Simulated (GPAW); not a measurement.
## P K-edge XANES of B vacancy in BP monolayer

What would an atomic-resolution core-loss or X-ray measurement see at and around this defect? System: B vacancy in BP monolayer.

Method: X-ray absorption from dipole matrix elements to empty bands, plane-wave PAW PBE, in GPAW 26.7.0.

Most raw output is cut from this account.

### 1. The starting structure

The cell holds 13 atoms: 6 B and 7 P. Its edges and angles: a = 8.493 Å, b = 8.493 Å, c = 10.400 Å, α = 90.0°, β = 90.0°, γ = 120.0°. It derives from BP. B vacancy, neutral, in a 14-site supercell of BP monolayer. Vacuum lies along c.

Coordinates:

```
B P
1.0
    -8.02500    2.77994    0.00000
     1.60500   -8.33982    0.00000
     0.00000    0.00000   10.40000
B P
6 7
Direct
  0.42857 0.14286 0.50000
  0.85714 0.28571 0.50000
  0.28571 0.42857 0.50000
  0.71429 0.57143 0.50000
  0.14286 0.71429 0.50000
  0.57143 0.85714 0.50000
  0.75888 0.80707 0.50194
  0.18889 0.95260 0.49790
  0.61905 0.09524 0.50000
  0.04886 0.24162 0.50256
  0.47619 0.38095 0.50000
  0.90476 0.52381 0.50000
  0.33333 0.66667 0.50000
```

### 2. Relaxation

Bond lengths around the absorber set the edge shape, so the atoms are relaxed before any spectrum.

Contents of relax.py:

```python
import numpy as np
from ase import Atoms
from ase.parallel import parprint, paropen
from gpaw import GPAW, PW, FermiDirac, Mixer, MixerDif, setup_paths
from ase.optimize import BFGS

atoms = Atoms('B6P7',
    cell=[[-8.025, 2.77994155, 0],
     [1.605, -8.33982464, 0],
     [0, 0, 10.4]],
    scaled_positions=[[0.4285714, 0.1428571, 0.5],
     [0.8571429, 0.2857143, 0.5],
     [0.2857143, 0.4285714, 0.5],
     [0.7142857, 0.5714286, 0.5],
     [0.1428571, 0.7142857, 0.5],
     [0.5714286, 0.8571429, 0.5],
     [0.7588826, 0.8070679, 0.5019416],
     [0.1888866, 0.9526019, 0.4978978],
     [0.6190476, 0.0952381, 0.5],
     [0.0488643, 0.2416179, 0.5025587],
     [0.4761905, 0.3809524, 0.5],
     [0.9047619, 0.5238095, 0.5],
     [0.3333333, 0.6666667, 0.5]],
    magmoms=[0.0, 0.0, 0.0, 0.0, 0.0, 0.0, 0.3, 0.3, 0.0, 0.3, 0.0, 0.0, 0.0],
    pbc=True)
atoms.calc = GPAW(legacy_gpaw=True, mode=PW(400), xc='PBE', setups={},
    kpts={'size': (2, 2, 1), 'gamma': True}, occupations=FermiDirac(0.08),
    charge=0, mixer=MixerDif(0.05, 8, 50), maxiter=150,
    convergence={'density': 0.0001}, txt='relax.txt')
steps = []
opt = BFGS(atoms, logfile='-')
opt.attach(lambda: steps.append([atoms.get_potential_energy(), float(np.linalg.norm(atoms.get_forces(), axis=1).max())]))
done = opt.run(fmax=0.06, steps=35)
out = dict(done=bool(done), steps=steps, frac=atoms.get_scaled_positions().tolist())
import json
with paropen('out.json', 'w') as f:
    json.dump(out, f)
```

The run is started by

```
OMP_NUM_THREADS=1 mpirun -n 4 gpaw python relax.py
```

Elapsed: 13 min, on 4 MPI ranks of Arm Neoverse V1, shared host; peak memory 0.42 GiB; 52 min of CPU time.

In 27 steps the energy fell by 604 meV (energies extrapolated to zero smearing) and the largest force to 0.043 eV/Å. Atom 8 (P; the text counts from 1, the script from 0) is among those that moved most, by 0.63 Å.

### 3. Ground state of the crystal

A plain self-consistent run shows whether there is a gap and which moments survive; both decide the set-up of the core-hole run.

Contents of scf.py:

```python
import numpy as np
from ase import Atoms
from ase.parallel import parprint, paropen
from gpaw import GPAW, PW, FermiDirac, Mixer, MixerDif, setup_paths
from gpaw.test import gen
setup_paths.insert(0, '.')
gen('P', name='nch1s', xcname='PBE', corehole=(1, 0, 0), write_xml=True)
from gpaw.mpi import world
world.barrier()

atoms = Atoms('B6P7',
    cell=[[-8.025, 2.77994155, 0],
     [1.605, -8.33982464, 0],
     [0, 0, 10.4]],
    scaled_positions=[[0.4201484, 0.1357188, 0.4849045],
     [0.8611738, 0.2855739, 0.5038782],
     [0.2785931, 0.425004, 0.5101532],
     [0.7153412, 0.5738158, 0.5043852],
     [0.1472797, 0.7252478, 0.485335],
     [0.5794726, 0.8549211, 0.5002412],
     [0.772739, 0.8148026, 0.5407348],
     [0.1787175, 0.9541446, 0.4382601],
     [0.6166992, 0.0932175, 0.5005171],
     [0.044127, 0.2319519, 0.5469514],
     [0.4736295, 0.3794851, 0.5000367],
     [0.9075604, 0.524983, 0.4898068],
     [0.334384, 0.668595, 0.4977765]],
    magmoms=[0.0, 0.0, 0.0, 0.0, 0.0, 0.0, 0.3, 0.3, 0.0, 0.3, 0.0, 0.0, 0.0],
    pbc=True)
atoms.calc = calc = GPAW(legacy_gpaw=True, mode=PW(400), xc='PBE', setups={9: 'nch1s'},
    kpts={'size': (4, 4, 1), 'gamma': True}, occupations=FermiDirac(0.05),
    charge=0, mixer=MixerDif(0.05, 8, 50), maxiter=150,
    convergence={'density': 0.0001}, txt='scf.txt')
energy = atoms.get_potential_energy() + calc.get_reference_energy()
ef = calc.get_fermi_level()
out = dict(energy=energy, fermi=ef, forces=atoms.get_forces().tolist(), magmoms=atoms.get_magnetic_moments().tolist())
parprint(f'all-electron energy {energy:.4f} eV, Fermi level {ef:.4f} eV')
ev = np.array([[calc.get_eigenvalues(k, s) for k in range(len(calc.get_ibz_k_points()))] for s in range(calc.get_number_of_spins())])
out['homo'], out['lumo'], out['counts'] = ev[ev < ef].max(), ev[ev > ef].min(), sorted(set((ev < ef).sum((0, 2)).tolist()))
out['filled'] = (ev[:, 0] < ef).sum(1).tolist()
import json
with paropen('out.json', 'w') as f:
    json.dump(out, f)
```

The run is started by

```
OMP_NUM_THREADS=1 mpirun -n 4 gpaw python scf.py
```

Run time: 86 s. Hardware: 4 MPI ranks; peak memory 0.32 GiB; 5.7 min of CPU time.

The mesh shows no gap, so the system is treated as a metal and the core electron is put at the Fermi level (neutral cell).

### 4. Cell without a hole, the energy reference

The photon energy needs a difference of total energies, so the cell and mesh of the coming hole run are first run without a hole.

Changes to scf.py since step 3:

```diff
@@ -30,3 +30,3 @@
 atoms.calc = calc = GPAW(legacy_gpaw=True, mode=PW(400), xc='PBE', setups={9: 'nch1s'},
-    kpts={'size': (4, 4, 1), 'gamma': True}, occupations=FermiDirac(0.05),
+    kpts={'size': (3, 3, 1), 'gamma': True}, occupations=FermiDirac(0.1),
     charge=0, mixer=MixerDif(0.05, 8, 50), maxiter=150,
```

Elapsed: 50 s, on 4 MPI ranks; peak memory 0.29 GiB; 3.3 min of CPU time.

Reference energy: -69211.605 eV with the cores included.

### 5. Spectrum with XCH, P atom 13

The holes are 8.5 Å apart. In GPAW the data set carries the hole's charge, so charge=0 means a charged cell and charge=-1 a neutral one. The excited electron is kept in the cell, where it fills the lowest empty states and screens the hole. After the field has converged, empty bands are computed with the density fixed and the dipole matrix elements are summed.

The absorber has 3 B at 1.88 Å (trigonal planar).

Contents of xas.py:

```python
import numpy as np
from ase import Atoms
from ase.parallel import parprint, paropen
from gpaw import GPAW, PW, FermiDirac, Mixer, MixerDif, setup_paths
from gpaw.test import gen
setup_paths.insert(0, '.')
gen('P', name='fch1s', xcname='PBE', corehole=(1, 0, 1), write_xml=True)
from gpaw.mpi import world
world.barrier()

atoms = Atoms('B6P7',
    cell=[[-8.025, 2.77994155, 0],
     [1.605, -8.33982464, 0],
     [0, 0, 10.4]],
    scaled_positions=[[0.4201484, 0.1357188, 0.4849045],
     [0.8611738, 0.2855739, 0.5038782],
     [0.2785931, 0.425004, 0.5101532],
     [0.7153412, 0.5738158, 0.5043852],
     [0.1472797, 0.7252478, 0.485335],
     [0.5794726, 0.8549211, 0.5002412],
     [0.772739, 0.8148026, 0.5407348],
     [0.1787175, 0.9541446, 0.4382601],
     [0.6166992, 0.0932175, 0.5005171],
     [0.044127, 0.2319519, 0.5469514],
     [0.4736295, 0.3794851, 0.5000367],
     [0.9075604, 0.524983, 0.4898068],
     [0.334384, 0.668595, 0.4977765]],
    magmoms=[0.0, 0.0, 0.0, 0.0, 0.0, 0.0, 0.3, 0.3, 0.0, 0.3, 0.0, 0.0, 0.0],
    pbc=True)
atoms.calc = calc = GPAW(legacy_gpaw=True, mode=PW(400), xc='PBE', setups={12: 'fch1s'},
    kpts={'size': (3, 3, 1), 'gamma': True}, occupations=FermiDirac(0.1),
    charge=-1, mixer=MixerDif(0.05, 8, 50), maxiter=150,
    convergence={'density': 0.0001}, txt='scf.txt')
energy = atoms.get_potential_energy() + calc.get_reference_energy()
ef = calc.get_fermi_level()
out = dict(energy=energy, fermi=ef, forces=atoms.get_forces().tolist(), magmoms=atoms.get_magnetic_moments().tolist())
parprint(f'all-electron energy {energy:.4f} eV, Fermi level {ef:.4f} eV')
ev = np.array([[calc.get_eigenvalues(k, s) for k in range(len(calc.get_ibz_k_points()))] for s in range(calc.get_number_of_spins())])
out['homo'], out['lumo'], out['counts'] = ev[ev < ef].max(), ev[ev > ef].min(), sorted(set((ev < ef).sum((0, 2)).tolist()))
out['filled'] = (ev[:, 0] < ef).sum(1).tolist()

from ase.units import Ha
from gpaw.xas import dipole_matrix_elements
nb = int(calc.get_number_of_electrons() / 2) + 182
top, nb = nb, nb + 8 + nb // 12
nscf = calc.fixed_density(kpts={'size': (4, 4, 1), 'gamma': True}, nbands=nb,
    convergence={'bands': top, 'eigenstates': 1e-5}, maxiter=60, txt='nscf.txt')
cell = atoms.cell.array
ops = [cell.T @ U.T @ np.linalg.inv(cell.T) for U in nscf.wfs.kd.symmetry.op_scc]
E = np.arange(-6, 28, 0.1)
fwhm = np.interp(E, [4, 25], [0.9, 3.5])
Y, X, zero, highest = 0, 0, 1e9, 1e9
for spin in range(nscf.get_number_of_spins()):
    wfs = nscf.wfs
    A = dipole_matrix_elements(wfs.setups[12])
    eps = np.zeros((wfs.kd.nibzkpts, nb))
    d = np.zeros((3, A.shape[1], wfs.kd.nibzkpts, nb), complex)
    for kpt in wfs.kpt_u:
        if kpt.s == spin and 12 in kpt.P_ani:
            eps[kpt.k] = kpt.eps_n * Ha
            d[:, :, kpt.k] = (kpt.weight * wfs.nspins / 2) ** 0.5 * np.inner(A, kpt.P_ani[12])
    world.sum(eps)
    world.sum(d)
    T = np.einsum('amkn,bmkn->abkn', d, d.conj()).real
    T = sum(np.einsum('ai,ijkn,bj->abkn', R, T, R) for R in ops) / len(ops)
    empty = eps > ef
    zero, highest = min(zero, eps[empty].min()), min(highest, eps[:, top - 1].min())
    lines = [(eps, T, empty)] if spin == 0 else lines + [(eps, T, empty)]
for eps, T, empty in lines:
    f = np.einsum('aakn->akn', T).reshape(3, -1)
    x = eps.ravel() - zero
    w = np.interp(x, E, fwhm) / 2.35482
    g = np.exp(-0.5 * ((E[:, None] - x) / w) ** 2) / (w * (2 * np.pi) ** 0.5)
    Y = Y + (f * empty.ravel()) @ g.T
    X = X + (f * ~empty.ravel()) @ g.T
out.update(E=E.round(2).tolist(), xas=Y.tolist(), xes=X.tolist(), zero=zero, valid=highest - zero, nk=len(eps), nb=nb)
for i in range(0, len(E), 10):
    parprint(f'{E[i]:7.2f}', *(f'{v:10.3e}' for v in Y[:, i]))
import json
with paropen('out.json', 'w') as f:
    json.dump(out, f)
```

The run is started by

```
OMP_NUM_THREADS=1 mpirun -n 4 gpaw python xas.py
```

Elapsed: 9.2 min, on 4 MPI ranks; peak memory 0.63 GiB; 37 min of CPU time.

The P K spectrum, P atom 13, excited-electron core hole (neutral cell) (energy from the lowest empty level; intensity scaled to a mean of 1 over the first 20 eV):

```csv
E (eV),isotropic,ε ∥ x,ε ∥ y,ε ∥ z
-2.0,0.00,0.00,0.00,0.00
-1.5,0.00,0.00,0.00,0.00
-1.0,0.00,0.00,0.00,0.00
-0.5,0.06,0.05,0.07,0.06
0.0,0.28,0.26,0.27,0.30
0.5,0.31,0.29,0.22,0.41
1.0,0.31,0.07,0.05,0.82
1.5,0.54,0.03,0.03,1.58
2.0,0.55,0.06,0.05,1.53
2.5,0.42,0.11,0.10,1.06
3.0,0.43,0.37,0.41,0.50
3.5,1.03,1.18,1.16,0.75
4.0,1.49,1.76,1.64,1.08
4.5,1.44,1.70,1.53,1.07
5.0,1.29,1.46,1.48,0.94
5.5,1.19,1.23,1.34,0.98
6.0,1.23,1.22,1.35,1.10
6.5,1.21,1.26,1.40,0.96
7.0,1.10,1.34,1.31,0.64
7.5,1.09,1.52,1.33,0.43
8.0,1.17,1.69,1.49,0.33
8.5,1.22,1.71,1.62,0.33
9.0,1.21,1.56,1.68,0.39
9.5,1.18,1.39,1.65,0.49
10.0,1.10,1.22,1.49,0.60
10.5,0.99,1.07,1.21,0.68
11.0,0.89,0.97,0.98,0.74
11.5,0.86,0.93,0.87,0.79
12.0,0.87,0.94,0.83,0.84
12.5,0.91,0.99,0.84,0.89
13.0,0.95,1.02,0.88,0.94
13.5,0.99,1.06,0.95,0.97
14.0,1.03,1.11,1.04,0.92
14.5,1.05,1.18,1.14,0.82
15.0,1.07,1.24,1.23,0.73
15.5,1.10,1.31,1.33,0.67
16.0,1.14,1.37,1.42,0.64
16.5,1.18,1.42,1.49,0.63
17.0,1.20,1.44,1.51,0.64
17.5,1.19,1.44,1.47,0.66
18.0,1.16,1.39,1.39,0.70
18.5,1.12,1.32,1.28,0.76
19.0,1.07,1.22,1.16,0.82
19.5,1.02,1.12,1.06,0.87
20.0,0.97,1.02,0.97,0.91
20.5,0.92,0.93,0.89,0.94
21.0,0.87,0.84,0.83,0.95
21.5,0.82,0.75,0.76,0.94
22.0,0.76,0.68,0.70,0.91
```

Main maxima below 21 eV (height): 0.3 eV (0.34), 1.7 eV (0.57), 4.1 eV (1.51), 6.2 eV (1.24), 8.6 eV (1.22) and 17.1 eV (1.20). A K edge sees empty p states on the absorber.

The total-energy difference is 2138.79 eV. The functional leaves an error of a few eV in such absolute values.

### 6. Runs not followed above

These runs aren't followed: redraws of a spectrum that repeat one shown, runs with a planted fault or a state judged unsound, or a program's part that gave no sound spectrum.

| program | step | status | elapsed |
| --- | --- | --- | --- |
| GPAW | spectrum with XCH | converged | 9.3 min |

### 7. What came out

- absorber and edge: P K, atom 13 of the ground-state input (counted from 1)
- surroundings: 3 B at 1.88 Å (trigonal planar)
- highest intensity below 16 eV: 4.1 eV above the zero, height 1.51
- photon energy of the zero (spin-polarised hole, raw): 2138.8 eV (uncertain by a few eV)

What this shows: The P K edge of atom 13, with 3 B at 1.88 Å (trigonal planar), has its highest intensity of the first 16 eV at 4.1 eV above the zero, near 2143 eV in photon energy (uncertain by a few eV), 1.5 times the mean level of the first 20 eV (Gaussian full width 0.9 eV up to 4 eV, rising linearly to 3.5 eV at 25 eV). At the P K edge of atom 13 polarisation matters most near 1.7 eV, where the curves differ by 1.6 on this scale. The hole lies in one spin channel, while the script sums the empty states of both and takes the lower zero; where the two channels are split, this blurs and shifts the curve. The cell shows no gap over 0.35 eV; the host's own band filling, the defect's levels or the functional may be the cause. The first peak sits at the Fermi energy, where the partly filled level is cut, so its height is uncertain. Some eV above the zero the states pass the vacuum level, and features normal to the sheet may then be states of the box. In so small a cell the defects form an ordered array, and no site is far from one.

[Logs are printed without paths, hosts, clocks, repeated set-up lines and the standing remarks that a program may print on its own settings, such as how far it seeks lower states.]

[Hosts, paths, dates, database ids (printed as entryN), source tags and the programs' standing remarks are cut or masked in the printed files.]

[Lists of maxima count a maximum above −3 eV only where it reaches 4 % of the highest in the window and stands out from its surroundings by 2 % of it (1.5 % where it reaches 55 %); shoulders and weaker maxima are passed over, and of the rest the first, up to two pre-edge ones and the few strongest are named.]
